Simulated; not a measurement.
# Li on Pb(111): change of the work function, part 2 of 5

Aim: the work function of Pb(111) at several coverages of Li (hcp site), and the dipole that each adsorbate carries.

Plane-wave DFT, PBE, built-in PAW (the session's first sound run).

So far, work function, upper face (eV): step 2 (the clean slab) 3.75.

## (3) The covered slab, k-mesh 5×5×1, coverage 0.25 ML

System of this step: Li/Pb(111). The cell holds 17 atoms: 16 Pb and 1 Li. Its edges and angles: a = 7.000 Å, b = 7.000 Å, c = 28.730 Å, α = 90.0°, β = 90.0°, γ = 60.0°. Vacuum lies along c.

The clean slab as it ended is repeated in the plane and the adsorbate is set on one face; the cell's size fixes the coverage, and the k-mesh shrinks with it to keep the sampling density about even. Adsorbate and upper layers relax, since the dipole depends on the height.

input.yaml reads:

```yaml
crystal:
  lattice:
    - [7.0003571338, 1.0e-10, 0.0]
    - [3.5001785668, 6.0624871134, 0.0]
    - [0.0, 0.0, 28.7299304783]
  atoms:
    - { symbol: Pb, position: [0.0, 0.0, 0.3132621573] }
    - { symbol: Pb, position: [0.1666666667, 0.1666666667, 0.4127362523] }
    - { symbol: Pb, position: [0.3333333333, 0.3333333333, 0.5174853928] }
    - { symbol: Pb, position: [0.0, 0.0, 0.6154611594] }
    - { symbol: Pb, position: [0.0, 0.5, 0.3132621573] }
    - { symbol: Pb, position: [0.1666666667, 0.6666666667, 0.4127362523] }
    - { symbol: Pb, position: [0.3333333333, 0.8333333333, 0.5174853928] }
    - { symbol: Pb, position: [0.0, 0.5, 0.6154611594] }
    - { symbol: Pb, position: [0.5, 0.0, 0.3132621573] }
    - { symbol: Pb, position: [0.6666666667, 0.1666666667, 0.4127362523] }
    - { symbol: Pb, position: [0.8333333333, 0.3333333333, 0.5174853928] }
    - { symbol: Pb, position: [0.5, 0.0, 0.6154611594] }
    - { symbol: Pb, position: [0.5, 0.5, 0.3132621573] }
    - { symbol: Pb, position: [0.6666666667, 0.6666666667, 0.4127362523] }
    - { symbol: Pb, position: [0.8333333333, 0.8333333333, 0.5174853928] }
    - { symbol: Pb, position: [0.5, 0.5, 0.6154611594] }
    - { symbol: Li, position: [0.3333333333, 0.3333333333, 0.6867378427] }
kpoints:
  mp_grid: { grid: [5, 5, 1] }
hamiltonian:
  xc: pbe
scf:
  occupations: { method: fermi_dirac, width: 0.1 }
  convergence: { dr2_threshold: 1.0e-08 }
efield:
  axis: 3
  dipole_correction: true
  ramp_position: 0.97
  ramp_width: 0.06
relax:
  f_tol: 0.02
  max_steps: 60
  constraints: [{ sites: [0, 1, 4, 5, 8, 9, 12, 13] }]
output:
  bader: true
  dos: { projected: true, e_range: [-8, 4] }
  write_potential: true
  write_density: true
  volumetric_format: npy
  elf: true
```

The run is started by

```
> dft run input.yaml --threads 4 --pin off --max-ram 12288MiB --backend cpu --events-out ev --progress --plain --runs-dir out
```

Numbers of over 12 decimals in the logs are rounded to 6 here.

Output:

```text
[...]
Crystal: 17 atoms, lattice volume = 1219.286 Å³
Basis set: ecut = 420 eV, 23839 PW (Γ), exchange–correlation on 96×96×400 points (8 copies of the dense FFT grid, shifted against one another)
Bands: 137, of which v1, the nominal top of the filled ones, is band 114 counted from 1 (113 counted from 0)
Symmetry: 6 space group operations
[...]
k-points: 5 of 25 (time reversal used)
[...]
SCF iter   1: F=—  HF=-190705.816744 eV  |F-HF|=—  |Δ(HF+E_count)|=         —  Δρ=9.29e-4  dr2=2.04e-1  ethr=1.77e-3  p=0.322 e·Å  D=4.79e-2 V/Å  ΔV_dip=-1.38 eV  dr2_dipole=8.54e-2  V_vac-E_F(+/−)=2.30/3.67 eV  ⟨swp⟩=8.2  Hψ=3287  notcnv=0
[...]
SCF iter   8: F=-190705.814556 eV  HF=-190705.814556 eV  |F-HF|=2.39e-9  |Δ(HF+E_count)|=   3.01e-8  Δρ=4.65e-7  dr2=5.15e-9  ethr=4.41e-12  p=0.330 e·Å  D=4.89e-2 V/Å  ΔV_dip=-1.40 eV  dr2_dipole=3.90e-11  V_vac-E_F(+/−)=2.22/3.62 eV  ⟨swp⟩=13.6  Hψ=5006  notcnv=0
SCF 1 converged in 8 iterations: F = -190705.814556 eV  dr2 = 5.15e-9
[...]
relax step   1: F+E_penalty+E_count = -190705.81455587 eV  Δ(F+E_penalty+E_count) = +0.000e0 eV  max|allowed force component| = 2.307e-1 eV/Å  Δτ_max = 0.0000 Å  (8 SCF iters, accepted)
[...]
SCF iter   8: F=-190705.856944 eV  HF=-190705.856944 eV  |F-HF|=4.66e-10  |Δ(HF+E_count)|=   3.67e-8  Δρ=3.33e-7  dr2=2.45e-9  ethr=4.41e-12  p=0.315 e·Å  D=4.68e-2 V/Å  ΔV_dip=-1.34 eV  dr2_dipole=7.86e-11  V_vac-E_F(+/−)=2.29/3.64 eV  ⟨swp⟩=14.2  Hψ=5033  notcnv=0
SCF 2 converged in 8 iterations: F = -190705.856944 eV  dr2 = 2.45e-9
relax step   2: F+E_penalty+E_count = -190705.85694375 eV  Δ(F+E_penalty+E_count) = -4.239e-2 eV  max|allowed force component| = 5.675e-2 eV/Å  Δτ_max = 0.1331 Å  (8 SCF iters, accepted)
SCF iter   1: F=—  HF=-190705.861537 eV  |F-HF|=—  |Δ(HF+E_count)|=         —  Δρ=4.58e-4  dr2=5.42e-3  ethr=2.49e-5  p=0.315 e·Å  D=4.68e-2 V/Å  ΔV_dip=-1.34 eV  dr2_dipole=1.53e-3  V_vac-E_F(+/−)=2.30/3.64 eV  ⟨swp⟩=4.6  Hψ=1814  notcnv=0  defer=7
[...]
SCF iter   7: F=-190705.862023 eV  HF=-190705.862023 eV  |F-HF|=1.60e-9  |Δ(HF+E_count)|=   1.12e-8  Δρ=3.46e-7  dr2=1.93e-9  ethr=4.41e-12  p=0.296 e·Å  D=4.39e-2 V/Å  ΔV_dip=-1.26 eV  dr2_dipole=2.07e-10  V_vac-E_F(+/−)=2.38/3.64 eV  ⟨swp⟩=12.6  Hψ=5472  notcnv=0
SCF 3 converged in 7 iterations: F = -190705.862023 eV  dr2 = 1.93e-9
relax step   3: F+E_penalty+E_count = -190705.86202330 eV  Δ(F+E_penalty+E_count) = -5.080e-3 eV  max|allowed force component| = 1.521e-2 eV/Å  Δτ_max = 0.0721 Å  (7 SCF iters, accepted)
NSCF: frozen V_eff on 5 k-points
[...]
WARN: The output density's exchange-correlation potential varies sharply where the density is thin. Do not read a vacuum level from v_tot or v_xc, or from such a field of the output density. On a cell that repeats whose density bears no net charge and no dipole along the vacuum's axis use v_es (v_loc + v_h of the components); under efield.dipole_correction with no amplitude use v_es + v_field, which holds any externa [...]
SCF converged after 7 iterations
Free energy (F): -190705.862023 eV
[...]
Internal energy: -190705.591044 eV  (E = F + TS)
E sigma→0 (E₀):  -190705.726534 eV
Entropy (-TS):   -0.270979 eV (-15.940 meV/atom)
Fermi energy:    2.655625 eV
Dipole field:    D = 0.043892 V/Å  (p = 0.295750 e·Å, saw-weighted, corrected)
Work function:   Φ+ = 2.3798 eV   Φ− = 3.6408 eV
[...]
--- Forces (eV/Å), atoms counted from 1 ---
  atom   1  Pb    -0.00000000     0.00000000     0.09030345
  atom   2  Pb     0.02543419     0.01468444    -0.09782649
  atom   3  Pb     0.00000000     0.00000000    -0.00525527
  atom   4  Pb     0.00000000     0.00000000     0.00090822
  atom   5  Pb     0.00350699    -0.00202476     0.10477721
  atom   6  Pb     0.00000000    -0.02936888    -0.09782649
  atom   7  Pb     0.00034262    -0.00019781     0.00449300
  atom   8  Pb     0.00475881    -0.00274750    -0.00655683
  atom   9  Pb    -0.00000000     0.00404953     0.10477721
  atom  10  Pb    -0.02543419     0.01468444    -0.09782649
  atom  11  Pb    -0.00000000     0.00039562     0.00449300
  atom  12  Pb    -0.00000000     0.00549500    -0.00655683
  atom  13  Pb    -0.00350699    -0.00202476     0.10477721
  atom  14  Pb    -0.00000000    -0.00000000    -0.11581882
  atom  15  Pb    -0.00034262    -0.00019781     0.00449300
  atom  16  Pb    -0.00475881    -0.00274750    -0.00655683
  atom  17  Li     0.00000000    -0.00000000     0.01521429
  max |Σ_I F_I| component: 1.25e-5 eV/Å
--- Band table (eV; the first three rows and the last of 5) ---
  k-point 0: bands = [... 110 lower, 0.8457, 3.0556, 3.1393, 3.1393, 3.2734, 3.7640, 3.7717, 3.7717, ... 19 higher]
  k-point 1: bands = [... 110 lower, 1.4275, 2.2049, 2.7617, 2.8535, 3.1961, 3.5892, 3.8586, 3.9246, ... 19 higher]
  k-point 2: bands = [... 110 lower, 2.0290, 2.1279, 2.2254, 2.8849, 2.9813, 3.1725, 3.1794, 3.2905, ... 19 higher]
  k-point 4: bands = [... 110 lower, 2.0164, 2.4455, 2.5580, 2.5810, 2.6088, 2.8055, 3.0197, 3.0940, ... 19 higher]
--- Relaxed structure (3 steps of the walk, 3 accepted, 0 SCFs on fresh bases) ---
  F+E_penalty+E_count = -190705.86202330 eV   max|allowed force component| = 1.521e-2 eV/Å
  atoms:
    - { symbol: Pb, position: [1.3061447348317426e-17, 1.3061447348317426e-17, 0.313262] }
    - { symbol: Pb, position: [0.166667, 0.166667, 0.412736] }
    - { symbol: Pb, position: [0.333333, 0.333333, 0.518094] }
    - { symbol: Pb, position: [1.3061447348317426e-17, 1.3061447348317426e-17, 0.616782] }
    - { symbol: Pb, position: [0.0, 0.5, 0.313262] }
    - { symbol: Pb, position: [0.166667, 0.666667, 0.412736] }
    - { symbol: Pb, position: [0.329416, 0.835292, 0.517160] }
    - { symbol: Pb, position: [-0.015182, 0.507591, 0.613016] }
    - { symbol: Pb, position: [0.5, 1.3061447347105735e-17, 0.313262] }
    - { symbol: Pb, position: [0.666667, 0.166667, 0.412736] }
    - { symbol: Pb, position: [0.835292, 0.329416, 0.517160] }
    - { symbol: Pb, position: [0.507591, -0.015182, 0.613016] }
    - { symbol: Pb, position: [0.500000, 0.500000, 0.313262] }
    - { symbol: Pb, position: [0.666667, 0.666667, 0.412736] }
    - { symbol: Pb, position: [0.835292, 0.835292, 0.517160] }
    - { symbol: Pb, position: [0.507591, 0.507591, 0.613016] }
    - { symbol: Li, position: [0.333333, 0.333333, 0.679594] }
--- Bader charges: 17 sites ---
  site symbol  charge [e]  shift [e]
     0     Pb      0.0041     0.0000
     1     Pb     -0.0086     0.0000
     2     Pb      0.0288     0.0000
     3     Pb     -0.0184     0.0000
     4     Pb      0.0017     0.0000
     5     Pb     -0.0086     0.0000
     6     Pb      0.0261     0.0000
     7     Pb     -0.3022     0.0002
     8     Pb      0.0017     0.0000
     9     Pb     -0.0086     0.0000
    10     Pb      0.0261     0.0000
    11     Pb     -0.3022     0.0002
    12     Pb      0.0017     0.0000
    13     Pb     -0.0032     0.0000
    14     Pb      0.0261     0.0000
    15     Pb     -0.3022     0.0002
    16     Li      0.8375     0.0005
  estimated error of the sums over rays = 3.5e-4 e
```

Elapsed: 2 min, on 4 threads of Arm Neoverse V1, shared host; peak memory 3.5 GiB.

Step by step:

```
step  energy less that of the first step (eV)  largest force component (eV/Å)
   1                                   0.0000                          0.2307
   2                                  -0.0424                          0.0568
   3                                  -0.0475                          0.0152
```

The run keeps the 6 symmetry operations that it works with, so distortions that break them were not tested.

The atoms that moved most (Å):

```csv
atom,dx,dy,dz,length
Li17,0.000,0.000,-0.205,0.205
Pb16,0.080,0.046,-0.070,0.116
Pb8,-0.080,0.046,-0.070,0.116
Pb12,0.000,-0.092,-0.070,0.116
Pb4,0.000,0.000,0.038,0.038
Pb11,0.000,-0.024,-0.009,0.026
Pb7,-0.021,0.012,-0.009,0.026
Pb15,0.021,0.012,-0.009,0.026
```

The relaxed structure:

```xyz
17
Lattice="7.0004 0.0000 0.0000 3.5002 6.0625 0.0000 0.0000 0.0000 28.7299" Properties=species:S:1:pos:R:3
Pb    0.0000    0.0000    9.0000
Pb    1.7501    1.0104   11.8579
Pb    3.5002    2.0208   14.8848
Pb    0.0000    0.0000   17.7201
Pb    1.7501    3.0312    9.0000
Pb    3.5002    4.0417   11.8579
Pb    5.2297    5.0639   14.8580
Pb    1.6704    3.0773   17.6119
Pb    3.5002    0.0000    9.0000
Pb    5.2503    1.0104   11.8579
Pb    7.0004    1.9971   14.8580
Pb    3.5002   -0.0920   17.6119
Pb    5.2503    3.0312    9.0000
Pb    7.0004    4.0417   11.8579
Pb    8.7710    5.0639   14.8580
Pb    5.3300    3.0773   17.6119
Li    3.5002    2.0208   19.5247
```

This step gave:

```
energy at zero smearing        : -190705.7265 eV
work function, upper face      : 2.380 eV
work function, lower face      : 3.641 eV
dipole along the normal        : 0.2957 e·Å
step between the vacuum levels : -1.261 eV
```

Running mean over 2.858 Å of the planar mean; the ramp of the sawtooth is left out. Electron's electrostatic potential energy less the Fermi level against z:

z (Å), electron's electrostatic potential energy less the Fermi level (eV) and a bar from the least value:
```
      3.5       3.64 ##############################
      4.0       3.64 ##############################
      4.5       3.64 ##############################
      5.0       3.63 ##############################
      5.5       3.60 ##############################
      6.0       3.49 ##############################
      6.5       3.14 ############################
      7.0       1.84 ########################
      7.5      -0.64 #################
      8.0      -3.25 ########
      8.5      -4.96 ###
      9.0      -5.40 ##
      9.5      -5.49 #
     10.0      -5.51 #
     10.5      -5.52 #
     11.0      -5.52 #
     11.5      -5.51 #
     12.0      -5.46 ##
     12.5      -5.22 ##
     13.0      -4.83 ####
     13.5      -4.78 ####
     14.0      -5.03 ###
     14.5      -5.45 ##
     15.0      -5.58 #
     15.5      -5.79 #
     16.0      -5.96 
     16.5      -5.94 
     17.0      -5.74 #
     17.5      -5.56 #
     18.0      -5.46 ##
     18.5      -4.51 #####
     19.0      -2.32 ###########
     19.5       0.04 ###################
     20.0       1.54 #######################
     20.5       1.93 #########################
     21.0       2.14 #########################
     21.5       2.29 ##########################
     22.0       2.35 ##########################
     22.5       2.37 ##########################
     23.0       2.38 ##########################
     23.5       2.38 ##########################
     24.0       2.38 ##########################
     24.5       2.38 ##########################
     25.0       2.38 ##########################
     25.5       2.38 ##########################
```

The density of states has structure finer than the step of the table below, so its rows give means over 0.5 eV, whole bins alone (the curve runs from -8 to 1.98 eV). Peaks (eV: height): -7.91: 32.8, -7.25: 38.8, -6.83: 39.0, -0.84: 23.9, -0.45: 36.5, 1.41: 34.7, 1.53: 24.8.

Table of density of states by energy, zero at the Fermi level; means over each step:

```csv
energy (eV),density of states (states/eV a cell)
-7.5,9.08
-7.0,11.9
-6.5,0
-6.0,0
-5.5,0
-5.0,0
-4.5,0
-4.0,0.109
-3.5,3.09
-3.0,6.29
-2.5,12.4
-2.0,12.5
-1.5,11.5
-1.0,7.93
-0.5,8.81
0.0,9.86
0.5,11.5
1.0,8.49
1.5,16.9
```

Projected DOS per atom over height of the atomic layer and energy from the Fermi level. Layers: Pb4 Pb4 Pb4 Pb4 Li from below.

Ten even steps from '_' (0.00 states/eV) to '@' (1.20 states/eV), each cell a mean:
```
**++++++@@
##**####--
==::--==::
**==--**==
++====++..
--::--==__
++--::==__
++====++..
****++**__
++**##**__
==++++++__
..::::::__
__....____
__________
__________
__________
__________
__________
__________
++++++==__
**++++**__
****++**__
```
Columns: height of the atomic layer (Å) from 9 to 19.5 (not evenly spaced); rows upwards: energy from the Fermi level (eV) from -7.96 to 1.95.

Valence density in the ca plane at fractional y = 0.329, with atoms of Pb and Li within 0.2 Å of it. It is the smooth field of the valence electrons, not physical close to the nuclei.

Values in e/Å³, 10 rows by 16 columns, each cell a mean:
```
0.1 0.2 0.1 0.6 2.2 0.3 0.1 0.1 0.0 0.0 0.0 0.0 0.0 0.0 0.0 0.0
0.1 0.1 0.1 1.5 6.7 0.7 0.1 0.1 0.0 0.0 0.0 0.0 0.0 0.0 0.0 0.0
0.1 0.2 0.1 0.6 2.2 0.3 0.1 0.1 0.0 0.0 0.0 0.0 0.0 0.0 0.0 0.0
0.2 0.5 0.1 0.1 0.2 0.1 0.2 0.3 0.1 0.0 0.0 0.0 0.0 0.0 0.0 0.0
0.2 0.5 0.1 0.1 0.2 0.1 0.2 0.3 0.1 0.0 0.0 0.0 0.0 0.0 0.0 0.0
0.1 0.2 0.1 0.6 2.2 0.4 0.1 0.1 0.2 0.2 0.0 0.0 0.0 0.0 0.0 0.0
0.1 0.1 0.1 1.4 6.8 0.8 0.1 0.1 1.5 2.5 0.0 0.0 0.0 0.0 0.0 0.0
0.1 0.2 0.1 0.6 2.3 0.4 0.1 0.1 0.2 0.2 0.0 0.0 0.0 0.0 0.0 0.0
0.2 0.5 0.1 0.1 0.2 0.1 0.2 0.3 0.1 0.0 0.0 0.0 0.0 0.0 0.0 0.0
0.2 0.5 0.1 0.1 0.2 0.1 0.2 0.3 0.1 0.0 0.0 0.0 0.0 0.0 0.0 0.0
```
Columns run along c (16.0 Å, from fractional 0.37 to 0.93 of the cell), rows up along a (7.0 Å). Atoms in or near the plane, at fractional coordinates: Pb at (0.52, 0.33), Pb at (0.52, 0.84), Li at (0.68, 0.33).

ELF in the ca plane at fractional y = 0.329, with atoms of Pb and Li within 0.2 Å of it. It is the smooth field of the valence electrons, not physical close to the nuclei.

Ten even steps from '0' (0.00) to '9' (0.99), each cell a mean:
```
22233321234443322223332211000000000000000000
11222212343113332222222110000000000000000000
11111112342001332222211100000000000000000000
11111112342002332222221100000000000000000000
11222211333223322222222110000000000000000000
22333321233433322233333221100000000000000000
23333332122332222333333332110000000000000000
23344332112222222333334443221000000000000000
23333332122222222333344443221000000000000000
22333321233333322233344310000000000000000000
12222221234333322222332011000000000000000000
11112112343002332111220289400000000000000000
11111112342001332111220399700000000000000000
11122212343112332112221167200000000000000000
12233221234333322222333100000000000000000000
22333321123333222233344421110000000000000000
23333332112222222333344443321000000000000000
23334332112222222333334443211000000000000000
23333321123333222333333322110000000000000000
```
Columns run along c (16.0 Å, from fractional 0.37 to 0.93 of the cell), rows up along a (7.0 Å). Atoms in or near the plane, at fractional coordinates: Pb at (0.52, 0.33), Pb at (0.52, 0.84), Li at (0.68, 0.33).

Electrostatic potential energy in the ca plane at fractional y = 0.329, with atoms of Pb and Li within 0.2 Å of it. With pseudopotentials it is smooth inside the atoms' cores, unlike the true potential.

Ten even steps from '0' (-34 eV) to '9' (6 eV), each cell a mean:
```
99888999985224799988899999999999999999999999
99999999850000489999999999999999999999999999
99999999830220279999999999999999999999999999
99999999830110289999999999999999999999999999
99999999861001589999999999999999999999999999
99888899986446899988899999999999999999999999
98766799998888999877789999999999999999999999
98645789999999999876789999999999999999999999
98756789999889999887789999999999999999999999
99878899987557899988899988899999999999999999
99989999972001589999998866789999999999999999
99999999840010279999998522588999999999999999
99999999830220179999998400488999999999999999
99999999850000389999998633688999999999999999
99888999974113689999999877889999999999999999
98877899998767899988889998999999999999999999
98655789999999999877789999999999999999999999
98645789999999999876789999999999999999999999
98767899998888999887789999999999999999999999
```
Columns run along c (16.0 Å, from fractional 0.37 to 0.93 of the cell; values clipped at the 3rd and 97th percentile), rows up along a (7.0 Å). Atoms in or near the plane, at fractional coordinates: Pb at (0.52, 0.33), Pb at (0.52, 0.84), Li at (0.68, 0.33).

The relaxation took 3 steps and lowered the energy by 0.047 eV; the largest force on the free atoms ends at 0.015 eV/Å.

By hand: a sheet of dipoles makes a step −p/(ε₀A) in the electron's potential. With e/ε₀ = 180.95 V·Å, p = 0.2957 e·Å and A = 42.44 Å², that is −180.95 × (0.2957) / 42.44 = -1.261 eV, and the two vacuum levels of the run differ by -1.261 eV.

The covered face has 2.38 eV, -1.37 eV against the clean one; the bare back face has moved by -0.10 eV, a measure of how thin the slab is.

[end of part 2 of 5]

[Logs are printed without paths, hosts, clocks, repeated set-up lines and the standing remarks that a program may print on its own settings, such as how far it seeks lower states.]

[Hosts, paths, dates, database ids (printed as entryN), source tags and the programs' standing remarks are cut or masked in the printed files.]

[Maps of the electrostatic potential energy from the program leave out the sawtooth potential of an applied field or a dipole correction, so their vacuum need not be flat; planar profiles and work functions include it.]

[The density of states shown here was stored with 400 of the rows of the run's finer table, so its peaks can read low, often by over a quarter, or be missed, and its means over a window can be off by a tenth or more.]
